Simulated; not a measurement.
## Nb2N(OH)2 MXene monolayer: dipole of the cell against applied field, fitted and tested on a withheld row

System: Nb2N(OH)2 MXene monolayer, 2 H, 2 O, 2 Nb and 1 N in the cell. Cell as run: a = 3.242, b = 3.242, c = 24.651 Å, angles 90.0, 90.0, 120.0°, 7 atoms. From the study “Nb2N(OH)2 MXene monolayer in a perpendicular field”.

Method: plane-wave DFT, PBE-D3(BJ), built-in PAW; response to a field along the normal, atoms held. The program's warnings: vacuum below Fermi, vacuum density over bound and xc potential rough in thin density. There is no gap over 0.03 eV, with or without the field. The first relaxation ran with spin and lost its moment, and the later runs have none; other magnetic states were not tried. Spin-orbit coupling is left out.

Computed values, one withheld:

| applied field (V/Å) | dipole of the cell (e·Å) |
| --- | --- |
| -0.05 | -0.0312 |
| 0 | 0.0000 |
| 0.05 | ? |
| 0.1 | 0.0624 |
| 0.2 | 0.1251 |
| 0.3 | 0.1885 |

Choose a law, fit it, and give the withheld dipole of the cell (applied field = 0.05 V/Å).

**Law.** In a weak field the induced dipole is proportional to the field, so the points should lie on a straight line whose intercept is the permanent dipole. In symbols, p = c0 + c1 F, with dipole of the cell in e·Å.

**Fit.** Least squares on 5 rows: the means are 0.11 for F and 0.06896 for the value; the sums about the means are Sxx = 0.082 and Sxy = 0.051442. So c1 = Sxy/Sxx = 0.627341 and c0 = 0.06896 − c1 × 0.11 = -4.7561e-5.

| applied field (V/Å) | computed | fit | computed − fit |
| --- | --- | --- | --- |
| -0.05 | -0.0312 | -0.03141 | 0.00021 |
| 0 | 0.0000 | -0.00005 | 0.00005 |
| 0.1 | 0.0624 | 0.06269 | -0.00029 |
| 0.2 | 0.1251 | 0.12542 | -0.00032 |
| 0.3 | 0.1885 | 0.18815 | 0.00035 |

The slope, 0.627 e Å²/V, is the response of the cell; times 14.40 eV Å it is a polarisability volume α of 9.03 Å³. Over the cell's area of 9.1 Å², 4πα/A = 12.5 Å, which in a slab model is d (1 − 1/ε).

**Prediction.** At applied field = 0.05 V/Å the law predicts 0.03132 e·Å. The computed value is 0.0312 e·Å, 0.00012 below the prediction. The row lies between fitted rows, so this is an interpolation. The miss is smaller than the rms residual of the fit, 0.00027.

Measured cost of this study's runs, whether or not they are used above (PBE-D3(BJ), Nb2H2NO2, 7 atoms, k-mesh 18×18×1, cutoff 420 eV), all on 4 threads of Arm Neoverse V1, shared host:

| run | runs | wall time |
| --- | --- | --- |
| SCF, bands and DOS | 2 | 34 to 39 s each |
| SCF and bands | 4 | 16 to 17 s each |

[Hosts, paths, dates, database ids (printed as entryN), source tags and the programs' standing remarks are cut or masked in the printed files.]

[Maps of the electrostatic potential energy from the program leave out the sawtooth potential of an applied field or a dipole correction, so their vacuum need not be flat; planar profiles and work functions include it.]
